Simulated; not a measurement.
# Simulated STM of 1T-VSeTe, 2 layers, AA, part 2 of 2

Wanted: filled- and empty-state images of 1T-VSeTe, 2 layers, AA.

Plane-wave DFT, LDA, built-in PAW (the session's first sound run).

So far. Step 2 (Relaxation): The lattice constant a goes from 3.465 to 3.378 Å.

## 3. Band densities for the images (continued)

Band density in the ca plane at fractional y = 0.000, with atoms of V within 0.2 Å of it.

Ten steps, logarithmic in the rise over the least value, from '0' (0.0 Å⁻³) to '9' (1.2 Å⁻³), each cell a mean:
```
00000000000000000001235799743100000012357997
00000000000000000112334566532110001122345665
00000000000000001123333333322211011233333333
00000000000000001223333222222221112333332222
00000000000000001233332222222221112333332222
00000000000000001223333333222211012233333322
00000000000000000122334455432110001223334554
00000000000000000011235688642100000112346786
00000000000000000001235899753100000012358997
```
Columns run along c (16.0 Å, from fractional 0.05 to 0.66 of the cell), rows up along a (3.4 Å). Atoms in or near the plane, at fractional coordinates: V at (0.39, 0.00), V at (0.62, 0.00).

By hand: a state at energy E under a flat barrier decays with κ = 0.512 √(barrier in eV) Å⁻¹. For the window at +1 V the mean barrier is 5.29 − (+0.50) = 4.79 eV, so κ = 1.12 Å⁻¹ for states at the zone centre; the fit gives 1.20 Å⁻¹. It is larger, as for states with momentum along the surface, which decay faster.

Over the biases and setpoints the corrugation runs from 0.087 to 0.30 Å.

## 4. The same run with other settings

A run with a changed input: it repeats the earlier run that gave the images with kpoints.mp_grid.grid from [24, 24, 1] to [5, 5, 1]; its output block differs too.

input.yaml

```yaml
crystal:
  lattice:
    - [3.3783085069, 0.0, 0.0]
    - [-1.6891542535, 2.9257009888, 0.0]
    - [0.0, 0.0, 26.4556727428]
  atoms:
    - { symbol: Te, position: [0.6666666667, 0.3333333333, 0.3212921509] }
    - { symbol: V, position: [0.0, 0.0, 0.3893843518], spin: -0.08 }
    - { symbol: Se, position: [0.3333333333, 0.6666666667, 0.4439671746] }
    - { symbol: Te, position: [0.6666666667, 0.3333333333, 0.5555759592], spin: -0.01 }
    - { symbol: V, position: [0.0, 0.0, 0.6231204306], spin: 0.37 }
    - { symbol: Se, position: [0.3333333333, 0.6666666667, 0.6787078491] }
magnetization:
  spin_polarized: true
kpoints:
  mp_grid: { grid: [5, 5, 1] }
hamiltonian:
  xc: lda
scf:
  occupations: { method: fermi_dirac, width: 0.05 }
  convergence: { dr2_threshold: 1.0e-09 }
  n_extra_bands: 13
efield:
  axis: 3
  dipole_correction: true
  ramp_position: 0.97
  ramp_width: 0.06
output:
  band_densities: [{ e_range: [-1.5, 0] }, { e_range: [0, 1.5] }]
  write_potential: true
  write_density: true
  volumetric_format: npy
```

Run with:

```
> dft run input.yaml --threads 4 --pin off --max-ram 6144MiB --backend cpu --events-out ev --progress --plain --runs-dir out
```

Wall time 6.8 s (4 threads of Arm Neoverse V2, shared host); peak memory 0.75 GiB; 25 s of CPU time.

```
                                                     quantity  this run  earlier run  difference
                               work function, upper face (eV)     5.333        5.286       0.047
                               work function, lower face (eV)     4.698        4.687       0.011
                                dipole along the normal (e·Å)  -0.03468     -0.03272     -0.0020
                                            total moment (μB)    0.7896       0.3617        0.43
                               decay constant at -1.5 V (Å⁻¹)     1.262        1.276      -0.014
               corrugation at -1.5 V, setpoint from 3.5 Å (Å)    0.2264       0.2450      -0.019
corrugation at -1.5 V, setpoint from 3.5 Å, polarised tip (Å)    0.2220       0.2369      -0.015
                               decay constant at +1.5 V (Å⁻¹)     1.162        1.131       0.031
               corrugation at +1.5 V, setpoint from 3.5 Å (Å)    0.1417       0.1200       0.022
```

What moves beyond 0.01 in its unit (for the dipole 0.5 % and 5e-5 e·Å, for corrugations under 0.1 Å a tenth of their size): total moment (+0.428 μB), dipole along the normal (-0.00196 e·Å), work function, upper face (+0.0471 eV), decay constant at +1.5 V (+0.0309 Å⁻¹) and corrugation at +1.5 V, setpoint from 3.5 Å (+0.0217 Å), among others.

The change shows in the results, which are not taken further.

## 5. Varying the input

Another changed input: it repeats the earlier run that gave the images with efield.dipole_correction from true to false and efield.amplitude to 0.1; its output block differs too.

input.yaml: that of step 4 with these lines changed.

```diff
@@ -15,3 +15,3 @@
 kpoints:
-  mp_grid: { grid: [5, 5, 1] }
+  mp_grid: { grid: [24, 24, 1] }
 hamiltonian:
@@ -24,5 +24,6 @@
   axis: 3
-  dipole_correction: true
+  dipole_correction: false
   ramp_position: 0.97
   ramp_width: 0.06
+  amplitude: 0.1
 output:
```

The job ended after 2.3 min (4 threads; peak memory 2 GiB; 8.7 min of CPU time).

```
                                                     quantity  this run  earlier run  difference
                                dipole along the normal (e·Å)   0.06012     -0.03272       0.093
                                            total moment (μB)    0.3714       0.3617      0.0097
                               decay constant at -1.5 V (Å⁻¹)     1.327        1.276       0.051
               corrugation at -1.5 V, setpoint from 3.5 Å (Å)    0.2456       0.2450      6.0e-4
corrugation at -1.5 V, setpoint from 3.5 Å, polarised tip (Å)    0.2374       0.2369      5.9e-4
                               decay constant at +1.5 V (Å⁻¹)     1.187        1.131       0.056
               corrugation at +1.5 V, setpoint from 3.5 Å (Å)    0.1216       0.1200      0.0016
```

The applied field differs between the two, so the dipoles differ in any case.

With the dipole correction off, the periodic images add a field of their own to the typed one.

Besides the dipole, what moves beyond 0.01 in its unit (for the dipole 0.5 % and 5e-5 e·Å, for corrugations under 0.1 Å a tenth of their size): decay constant at +1.5 V (+0.0564 Å⁻¹) and decay constant at -1.5 V (+0.0505 Å⁻¹).

These numbers are not those of the isolated slab.

## 6. Results

- work function: 5.29 eV
- filled states, sample bias -1 V, setpoint the mean density at 3.5 Å: corrugation 0.25 Å, highest over Se
- filled states, sample bias -1.5 V, setpoint the mean density at 3.5 Å: corrugation 0.25 Å, highest over Se
- filled states, sample bias -2.5 V, setpoint the mean density at 3.5 Å: corrugation 0.30 Å, highest over Se
- empty states, sample bias +1 V, setpoint the mean density at 3.5 Å: corrugation 0.21 Å, highest over Se
- empty states, sample bias +1.5 V, setpoint the mean density at 3.5 Å: corrugation 0.12 Å, highest over Se
- empty states, sample bias +2.5 V, setpoint the mean density at 3.5 Å: corrugation 0.087 Å, highest over Se

**Reading.** The bright spots lie over Se in the filled states and over Se in the empty states, with corrugations from 0.087 to 0.30 Å. Between 3 and 5 Å the density falls as exp(−2κz) with κ from 1.09 to 1.33 Å⁻¹, so the current drops by a factor of 8.8 to 14 per ångström. A spin-polarised tip changes the corrugation; over all biases run the largest change is from 0.25 to 0.24 Å. The Tersoff-Hamann model takes an s-wave tip and leaves out forces between tip and sample. The magnetic order is the one reached from the typed start; other orders were not compared. Spin-orbit coupling is left out, which matters for the bands of elements this heavy.

[Logs are printed without paths, hosts, clocks, repeated set-up lines and the standing remarks that a program may print on its own settings, such as how far it seeks lower states.]

[Hosts, paths, dates, database ids (printed as entryN), source tags and the programs' standing remarks are cut or masked in the printed files.]
